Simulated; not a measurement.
# Simulated STM of V(110)-(2x2)-In surface alloy, part 2 of 4

What would an STM show on V(110)-(2x2)-In surface alloy at several biases?

Plane-wave DFT, PBE-D3(BJ), built-in PAW (the session's first sound run).

So far, work function, upper face (eV): step 2 (relaxing the slab) 4.45.

### 3. Band densities for the images

This step: plane-wave DFT, PBE-D3(BJ), built-in PAW; Tersoff-Hamann images.

In the Tersoff-Hamann model the current follows the density of the states between the Fermi level and the bias, at the tip's place. That density is a faint tail, so the mesh is dense, empty bands are added and converged tightly, and narrow windows give the spectrum.

Contents of input.yaml:

```yaml
crystal:
  lattice:
    - [5.2307934389, 0.0, 0.0]
    - [1.743597813, 4.9316393488, 0.0]
    - [0.0, 0.0, 23.7063874376]
  atoms:
    - { symbol: V, position: [0.0, 0.0, 0.3585531546] }
    - { symbol: V, position: [0.0, 0.5, 0.3585531546] }
    - { symbol: V, position: [0.5, 0.0, 0.3585531546] }
    - { symbol: V, position: [0.5, 0.5, 0.3585531546] }
    - { symbol: V, position: [0.25, 0.25, 0.4486327791] }
    - { symbol: V, position: [0.25, 0.75, 0.4486327791] }
    - { symbol: V, position: [0.75, 0.25, 0.4486327791] }
    - { symbol: V, position: [0.75, 0.75, 0.4486327791] }
    - { symbol: V, position: [0.0035994782, 0.0035994782, 0.5328118098] }
    - { symbol: V, position: [0.0027843672, 0.4972156328, 0.5351760568] }
    - { symbol: V, position: [0.4972156328, 0.0027843672, 0.5351760568] }
    - { symbol: V, position: [0.4964005218, 0.4964005218, 0.5328118098] }
    - { symbol: V, position: [0.25, 0.25, 0.6212177064] }
    - { symbol: V, position: [0.25, 0.75, 0.6111640013] }
    - { symbol: V, position: [0.75, 0.25, 0.6111640013] }
    - { symbol: In, position: [0.75, 0.75, 0.6469323602] }
kpoints:
  mp_grid: { grid: [12, 12, 1] }
hamiltonian:
  xc: pbe
  dispersion: d3bj
scf:
  occupations: { method: fermi_dirac, width: 0.05 }
  convergence: { dr2_threshold: 1.0e-09 }
  n_extra_bands: 31
efield:
  axis: 3
  dipole_correction: true
  ramp_position: 0.97
  ramp_width: 0.06
output:
  band_densities:
    - { e_range: [-0.1, 0] }
    - { e_range: [-0.5, 0] }
    - { e_range: [-1.0, 0] }
    - { e_range: [0, 0.1] }
    - { e_range: [0, 0.5] }
    - { e_range: [0, 1.0] }
    - { e_range: [-2.0, -1.8] }
    - { e_range: [-1.8, -1.6] }
    - { e_range: [-1.6, -1.4] }
    - { e_range: [-1.4, -1.2] }
    - { e_range: [-1.2, -1.0] }
    - { e_range: [-1.0, -0.8] }
    - { e_range: [-0.8, -0.6] }
    - { e_range: [-0.6, -0.4] }
    - { e_range: [-0.4, -0.2] }
    - { e_range: [-0.2, 0.0] }
    - { e_range: [0.0, 0.2] }
    - { e_range: [0.2, 0.4] }
    - { e_range: [0.4, 0.6] }
    - { e_range: [0.6, 0.8] }
    - { e_range: [0.8, 1.0] }
    - { e_range: [1.0, 1.2] }
    - { e_range: [1.2, 1.4] }
    - { e_range: [1.4, 1.6] }
    - { e_range: [1.6, 1.8] }
    - { e_range: [1.8, 2.0] }
  band_residual_tolerance: 0.0001
  dos: { projected: true, e_range: [-5, 4] }
  write_potential: true
  write_density: true
  volumetric_format: npy
```

Started as:

```
$ dft run input.yaml --threads 4 --pin off --max-ram 6144MiB --backend cpu --events-out ev --progress --plain --runs-dir out
```

Numbers of over 12 decimals in the logs are rounded to 6 here.

The log of the run:

```text
[...]
Crystal: 16 atoms, lattice volume = 611.539 Å³
Basis set: ecut = 420 eV, 11899 PW (Γ)
Bands: 135, of which v1, the nominal top of the filled ones, is band 104 counted from 1 (103 counted from 0)
Symmetry: 4 space group operations
[...]
k-points: 43 of 144
[...]
SCF iter   1: F=—  HF=-49284.984999 eV  |F-HF|=—  |Δ(HF+E_count)|=         —  Δρ=1.82e-2  dr2=2.59e1  ethr=1.77e-3  p=0.073 e·Å  D=2.16e-2 V/Å  ΔV_dip=-0.51 eV  dr2_dipole=1.07e1  V_vac-E_F(+/−)=4.42/4.93 eV  ⟨swp⟩=9.5  Hψ=27497  notcnv=0  defer=119
[...]
SCF iter  12: F=-49284.716051 eV  HF=-49284.716051 eV  |F-HF|=1.75e-10  |Δ(HF+E_count)|=   1.46e-9  Δρ=1.04e-7  dr2=1.01e-10  ethr=1.00e-12  p=0.057 e·Å  D=1.70e-2 V/Å  ΔV_dip=-0.40 eV  dr2_dipole=8.43e-12  V_vac-E_F(+/−)=4.45/4.85 eV  ⟨swp⟩=16.9  Hψ=21924  notcnv=0
SCF 1 converged in 12 iterations: F = -49284.716051 eV  dr2 = 1.01e-10
[...]
NSCF: frozen V_eff on 37 k-points
efield: sawtooth ramp at fractional position 0.9700 (kept from the solve that this one continues, or follows in the run), width 0.0600; the density the first Hamiltonian is built on has a dipole p = 0.057 e·Å; the dipole correction subtracts the counter field D = 1.70e-2 V/Å, which shifts the + side's vacuum level by -0.40 eV against the − side's; the planar-averaged density in the ramp window peaks in size at 2.1e-6 e/Å³
[...]
SCF converged after 12 iterations
Free energy (F): -49284.716051 eV
[...]
Internal energy: -49284.528830 eV  (E = F + TS)
E sigma→0 (E₀):  -49284.622440 eV
Entropy (-TS):   -0.187221 eV (-11.701 meV/atom)
Fermi energy:    3.116749 eV
Dipole field:    D = 0.016995 V/Å  (p = 0.057437 e·Å, saw-weighted, corrected)
Work function:   Φ+ = 4.4512 eV   Φ− = 4.8541 eV
[...]
--- Band table (eV; the first three rows and the last of 43) ---
  k-point 0: bands = [... 100 lower, 3.1583, 3.2316, 3.2910, 3.4246, 3.5674, 3.6126, 3.8009, 4.0061, ... 27 higher]
  k-point 1: bands = [... 100 lower, 3.1292, 3.2290, 3.2406, 3.4169, 3.4958, 3.5406, 3.7885, 3.9427, ... 27 higher]
  k-point 2: bands = [... 100 lower, 3.0523, 3.1072, 3.1969, 3.3121, 3.3822, 3.4358, 3.7204, 3.7644, ... 27 higher]
  k-point 42: bands = [... 100 lower, 3.0627, 3.1153, 3.2192, 3.2278, 3.2435, 3.3077, 3.3551, 3.3714, ... 27 higher]
--- Band densities, each state counted as filled ---
  window                                       electrons  max residual (eV)  cut levels
  e_range: [-0.1, 0]                            2.361111             3.4e-6           0
  e_range: [-0.5, 0]                           14.305556             3.4e-6           0
  e_range: [-1, 0]                             30.666667             3.4e-6           0
  e_range: [0, 0.1]                             2.097222             9.7e-6           0
  e_range: [0, 0.5]                             9.888889             2.4e-5           0
  e_range: [0, 1]                              17.819444             3.2e-5           0
  e_range: [-2, -1.8]                           3.958333             2.4e-6           0
  e_range: [-1.8, -1.6]                         2.972222             2.5e-6           0
  e_range: [-1.6, -1.4]                         2.319444             1.1e-6           0
  e_range: [-1.4, -1.2]                         4.916667             2.3e-6           0
  e_range: [-1.2, -1]                           6.486111             1.7e-6           0
  e_range: [-1, -0.8]                           5.680556             2.0e-6           0
  e_range: [-0.8, -0.6]                         6.652778             1.6e-6           0
  e_range: [-0.6, -0.4]                         7.277778             2.4e-6           0
  e_range: [-0.4, -0.2]                         6.291667             2.5e-6           0
  e_range: [-0.2, 0]                            4.763889             3.4e-6           0
  e_range: [0, 0.2]                             4.708333             1.5e-5           0
  e_range: [0.2, 0.4]                           3.625000             2.4e-5           0
  e_range: [0.4, 0.6]                           2.722222             3.0e-5           0
  e_range: [0.6, 0.8]                           3.180556             3.0e-5           0
  e_range: [0.8, 1]                             3.583333             3.2e-5           0
  e_range: [1, 1.2]                             3.138889             4.1e-5           0
  e_range: [1.2, 1.4]                           4.819444             2.8e-5           0
  e_range: [1.4, 1.6]                           3.680556             4.5e-5           0
  e_range: [1.6, 1.8]                           4.750000             4.7e-5           0
  e_range: [1.8, 2]                             6.083333             3.0e-5           0
```

The job ended after 9.8 min (4 threads of Arm Neoverse N1, shared host; peak memory 4.5 GiB).

Reading the cycles: dr2 is the Hartree energy of the density residual (eV), the measure of convergence; HF is the Harris–Foulkes estimate of the energy, which meets the free energy F at convergence.

This step gave:

| Item | Value |
| --- | --- |
| energy at zero smearing | -49284.6224 eV |
| work function, upper face | 4.451 eV |
| work function, lower face | 4.854 eV |
| dipole along the normal | 0.05744 e·Å |
| decay constant at -0.1 V | 1.173 Å⁻¹ |
| decay constant at -0.5 V | 1.173 Å⁻¹ |
| decay constant at -1 V | 1.187 Å⁻¹ |
| decay constant at +0.1 V | 1.164 Å⁻¹ |
| decay constant at +0.5 V | 1.105 Å⁻¹ |
| decay constant at +1 V | 1.082 Å⁻¹ |
| step between the vacuum levels | -0.4029 eV |

Tip height over the top atom over a1 and a2. Constant current at the density 1.889e-06 e/Å^3, sample bias +0.1 V.

Ten even steps from '_' (3.80 Å) to '@' (4.08 Å):
```
@@@@%%%%##**++++++++****##%%@@@@@@@@
@@@@@@%%%%####********##%%%%@@@@@@@@
@@@@@@@@%%%%%%########%%%%%%@@@@@@@@
@@@@@@@@%%%%%%%%%%%%%%%%%%%%%%@@@@@@
%%%%%%%%%%%%@@@@@@@@@@@@@@%%%%%%%%%%
######%%%%%%@@@@@@@@@@@@@@@@%%%%%%##
******####%%%%@@@@@@@@@@@@@@%%%%##**
++++++++**##%%%%@@@@@@@@@@@@%%##****
====--==++++##%%%%@@@@@@@@@@%%##**++
==--::::--==++**%%%%@@@@@@@@%%##**++
--::......::==++**%%%%@@@@@@%%##**++
==::..____..::==++##%%%%@@@@%%%%##++
++--..______..::==++##%%%%%%%%%%##**
++==::..______..--++**##%%%%%%%%%%##
##++==::..____..::==++##%%%%@@@@%%%%
%%**++==::......::--++**##%%@@@@@@%%
%%%%**++==--::::--==++**##%%@@@@@@@@
@@%%%%##++++==--====++**##%%@@@@@@@@
```
Columns: a1 from 0 to 0.944; rows upwards: a2 from 0 to 0.944.

Tip height over the top atom over a1 and a2. Constant current at the density 1.684e-05 e/Å^3, sample bias +0.5 V.

Ten even steps from '0' (3.969 Å) to '9' (4.062 Å):
```
210001234566776543
310000124567888754
321000124578999875
431000023578999986
532000013468999987
542100012357899987
542100001345788876
543210001234567766
433211111123345555
332221111111233444
322221111100112223
222222111100000112
122222211100000001
111222222110000000
111122222221100000
111112222332221100
111112223344433211
111111233455554332
```
Columns: a1 from 0 to 0.944; rows upwards: a2 from 0 to 0.944.

Tip height over the top atom over a1 and a2. Constant current at the density 2.136e-06 e/Å^3, sample bias -0.1 V.

Values in Å, 12 rows by 16 columns, each cell a mean:
```
4.04 4.04 4.02 4.01 4.00 3.99 3.98 3.97 3.98 3.99 4.00 4.01 4.03 4.04 4.04 4.05
4.04 4.04 4.03 4.02 4.02 4.01 4.00 4.00 4.00 4.00 4.01 4.02 4.02 4.03 4.04 4.04
4.03 4.03 4.03 4.03 4.03 4.03 4.02 4.02 4.02 4.02 4.02 4.02 4.02 4.02 4.03 4.03
4.01 4.01 4.01 4.02 4.02 4.03 4.03 4.04 4.04 4.04 4.03 4.03 4.02 4.02 4.01 4.01
3.98 3.98 3.99 3.99 4.00 4.02 4.03 4.04 4.04 4.04 4.04 4.03 4.02 4.01 4.00 3.99
3.96 3.96 3.96 3.97 3.98 4.00 4.01 4.03 4.04 4.04 4.04 4.04 4.03 4.01 3.99 3.98
3.95 3.93 3.93 3.93 3.95 3.96 3.99 4.01 4.02 4.03 4.04 4.03 4.03 4.01 3.99 3.97
3.95 3.93 3.92 3.91 3.92 3.94 3.96 3.98 4.00 4.02 4.03 4.03 4.03 4.01 4.00 3.98
3.97 3.94 3.92 3.91 3.90 3.91 3.93 3.95 3.98 4.00 4.01 4.02 4.03 4.02 4.01 3.99
3.99 3.97 3.94 3.92 3.91 3.91 3.92 3.94 3.96 3.98 4.00 4.02 4.03 4.03 4.02 4.01
4.02 4.00 3.98 3.95 3.94 3.93 3.92 3.93 3.95 3.97 4.00 4.01 4.03 4.03 4.04 4.03
4.03 4.02 4.00 3.98 3.97 3.95 3.94 3.95 3.96 3.97 3.99 4.01 4.03 4.04 4.04 4.04
```
Columns: a1 from 0 to 0.944; rows upwards: a2 from 0 to 0.944.

Tip height over the top atom over a1 and a2. Constant current at the density 7.716e-04 e/Å^3, sample bias -1 V.

Ten even steps from '_' (2.37 Å) to '@' (2.69 Å):
```
--::........::--==++**########**++==
==--..____..::--==**##%%%%%%%%%%##++
++--::______..--==**##%%@@@@@@%%%%**
++==::______..::==**##%%@@@@@@@@%%##
**==::..______::==++##%%@@@@@@@@%%##
**==--..______::--++**%%%%@@@@@@%%##
**==--::..____..--==++##%%%%%%%%%%##
++==--::........::--==++**########**
++==--::........::----==++++******++
==--::::..........::::----==========
--::::..................::::::------
::::..................______....::::
........____..........__________....
........____............__________..
................::::::::....______..
..............::::--------::::::....
::..........::::--============----::
--::........::--==++++******++++==--
```
Columns: a1 from 0 to 0.944; rows upwards: a2 from 0 to 0.944.

Density over a1 and a2. Constant height 4 Å over the top atom, sample bias -1 V.

Ten even steps from '0' (2.08 × 1e-5 e/Å³) to '9' (3.01 × 1e-5 e/Å³):
```
321001123566776654
321001124567888765
431100124578999876
532100124578999986
542100123568999987
542100113467899987
542110012356788876
532110012345667766
432100001233455555
321100001122334443
211000000011122222
110000000000111111
000000000000000011
000000000011000000
000000001111111100
000000011222222111
110000112334443322
210000123455555433
```
Columns: a1 from 0 to 0.944; rows upwards: a2 from 0 to 0.944.

Local density of states 4 A over the top atom against energy, zero at the Fermi level; values in e/(Å³ eV):

```
energy (eV)  mean over the cell  over In (atom 16)  over V (atom 13)
      -1.90              7.3e-6             1.9e-5            2.4e-6
      -1.70              7.6e-6             1.6e-5            4.7e-6
      -1.50              4.5e-6             1.1e-5            2.2e-6
      -1.30              2.7e-5             5.3e-5            1.4e-5
      -1.10              3.5e-5             5.6e-5            2.4e-5
      -0.90              2.0e-5             3.6e-5            1.4e-5
      -0.70              2.9e-5             4.0e-5            2.6e-5
      -0.50              3.3e-5             3.4e-5            3.2e-5
      -0.30              1.7e-5             2.0e-5            1.4e-5
      -0.10              2.0e-5             2.1e-5            1.9e-5
      -0.05              2.1e-5             2.3e-5            1.7e-5
       0.05              1.9e-5             2.1e-5            1.2e-5
       0.10              2.6e-5             3.4e-5            1.8e-5
       0.30              4.4e-5             5.1e-5            4.7e-5
       0.50              2.8e-5             2.7e-5            3.8e-5
       0.70              3.6e-5             2.9e-5            3.8e-5
       0.90              4.1e-5             3.7e-5            4.3e-5
       1.10              3.2e-5             3.9e-5            2.9e-5
       1.30              4.7e-5             5.6e-5            5.1e-5
       1.50              4.4e-5             5.5e-5            5.5e-5
       1.70              5.9e-5             8.3e-5            7.5e-5
       1.90              1.1e-4             1.8e-4            1.1e-4
```

States from 0 to 1 eV. Planar mean of the window's density against height over the top atom:

| height over the top atom (Å) | planar mean of the window's density (e/Å³) |
| --- | --- |
| 1.50 | 0.00584 |
| 1.75 | 0.00367 |
| 2.00 | 0.00226 |
| 2.25 | 0.00138 |
| 2.50 | 8.3e-4 |
| 2.75 | 5.0e-4 |
| 3.00 | 3.0e-4 |
| 3.25 | 1.8e-4 |
| 3.50 | 1.0e-4 |
| 3.75 | 6.0e-5 |
| 4.00 | 3.5e-5 |
| 4.25 | 2.0e-5 |
| 4.50 | 1.2e-5 |
| 4.75 | 6.8e-6 |
| 5.00 | 3.9e-6 |
| 5.25 | 2.3e-6 |
| 5.50 | 1.3e-6 |
| 5.75 | 7.5e-7 |
| 6.00 | 4.3e-7 |
| 6.25 | 2.5e-7 |
| 6.50 | 1.5e-7 |
| 6.75 | 8.5e-8 |

Projected DOS per atom over height of the atomic layer and energy from the Fermi level. Layers: V4 V4 V4 V3 In from below.

Ten even steps from '0' (0.03 states/eV) to '9' (2.96 states/eV), each cell a mean:
```
86581
63350
62351
32250
32241
53242
64351
95573
75593
67652
34542
22231
33342
34421
24422
13311
11111
00000
00001
00000
00000
00000
```
Columns: height of the atomic layer (Å) from 8.5 to 15.3 (not evenly spaced); rows upwards: energy from the Fermi level (eV) from -4.97 to 2.03.

Band density in the ca plane at fractional y = 0.750, with atoms of V and In within 0.2 Å of it.

Ten steps, logarithmic in the rise over the least value, from '0' (0.00 Å⁻³) to '9' (0.12 Å⁻³), each cell a mean:
```
22344332344433334322222222110000000000000000
12333333467543333321111112110000000000000000
12333334689754333211002321110000000000000000
12333234699864333211002321110000000000000000
12333334578654333221101211110000000000000000
22344333355433333321111222110000000000000000
23344332234433333322222222100000000000000000
23444332234433333333333322100000000000000000
23443333357533222345665321100000000000000000
23333334578753221246896321100000000000000000
23333334689753221237997321100000000000000000
23343333467643222346776321100000000000000000
23444332345433222334444321100000000000000000
23444332234433333333223222100000000000000000
```
Columns run along c (16.0 Å, from fractional 0.30 to 0.97 of the cell), rows up along a (5.2 Å). Atoms in or near the plane, at fractional coordinates: V at (0.45, 0.25), V at (0.45, 0.75), V at (0.61, 0.25), In at (0.65, 0.75).

Band density in the ca plane at fractional y = 0.750, with atoms of V and In within 0.2 Å of it.

Values in Å⁻³, 8 rows by 16 columns, each cell a mean:
```
0.03 0.05 0.03 0.07 0.04 0.03 0.02 0.01 0.02 0.01 0.00 0.00 0.00 0.00 0.00 0.00
0.03 0.03 0.03 0.34 0.13 0.03 0.02 0.00 0.02 0.01 0.00 0.00 0.00 0.00 0.00 0.00
0.03 0.03 0.03 0.24 0.10 0.03 0.02 0.01 0.02 0.01 0.00 0.00 0.00 0.00 0.00 0.00
0.03 0.05 0.02 0.04 0.04 0.03 0.02 0.02 0.02 0.01 0.00 0.00 0.00 0.00 0.00 0.00
0.03 0.05 0.02 0.07 0.04 0.03 0.03 0.05 0.03 0.01 0.00 0.00 0.00 0.00 0.00 0.00
0.03 0.03 0.03 0.29 0.11 0.02 0.04 0.40 0.09 0.01 0.00 0.00 0.00 0.00 0.00 0.00
0.03 0.04 0.03 0.21 0.08 0.02 0.04 0.27 0.07 0.01 0.00 0.00 0.00 0.00 0.00 0.00
0.03 0.05 0.02 0.04 0.04 0.03 0.03 0.03 0.03 0.01 0.00 0.00 0.00 0.00 0.00 0.00
```
Columns run along c (16.0 Å, from fractional 0.30 to 0.97 of the cell), rows up along a (5.2 Å). Atoms in or near the plane, at fractional coordinates: V at (0.45, 0.25), V at (0.45, 0.75), V at (0.61, 0.25), In at (0.65, 0.75).

Band density in the ca plane at fractional y = 0.750, with atoms of V and In within 0.2 Å of it.

Ten steps, logarithmic in the rise over the least value, from '0' (0.0 Å⁻³) to '9' (1.4 Å⁻³), each cell a mean:
```
23444433344443344332223322110000000000000000
23343333466543333322211222210000000000000000
23333333589754333221102321210000000000000000
23333333689854333221103321210000000000000000
23333333578644333321112222210000000000000000
23344333345443344322222222110000000000000000
23444433334433344333333322110000000000000000
23444433344443344444444322100000000000000000
23343333467543333445665421100000000000000000
23333333589754333457997421100000000000000000
23333334689854333457997421000000000000000000
23333333578644333456886421100000000000000000
23444333345443333444554322100000000000000000
23444433334433344433333322100000000000000000
```
Columns run along c (16.0 Å, from fractional 0.30 to 0.97 of the cell), rows up along a (5.2 Å). Atoms in or near the plane, at fractional coordinates: V at (0.45, 0.25), V at (0.45, 0.75), V at (0.61, 0.25), In at (0.65, 0.75).

By hand: a state at energy E under a flat barrier decays with κ = 0.512 √(barrier in eV) Å⁻¹. For the window at +0.1 V the mean barrier is 4.45 − (+0.05) = 4.40 eV, so κ = 1.07 Å⁻¹ for states at the zone centre; the fit gives 1.16 Å⁻¹. It is larger, as for states with momentum along the surface, which decay faster.

Over the biases and setpoints the corrugation runs from 0.043 to 0.40 Å.

(Part 2 of 4 ends here.)

[Logs are printed without paths, hosts, clocks, repeated set-up lines and the standing remarks that a program may print on its own settings, such as how far it seeks lower states.]

[Hosts, paths, dates, database ids (printed as entryN), source tags and the programs' standing remarks are cut or masked in the printed files.]
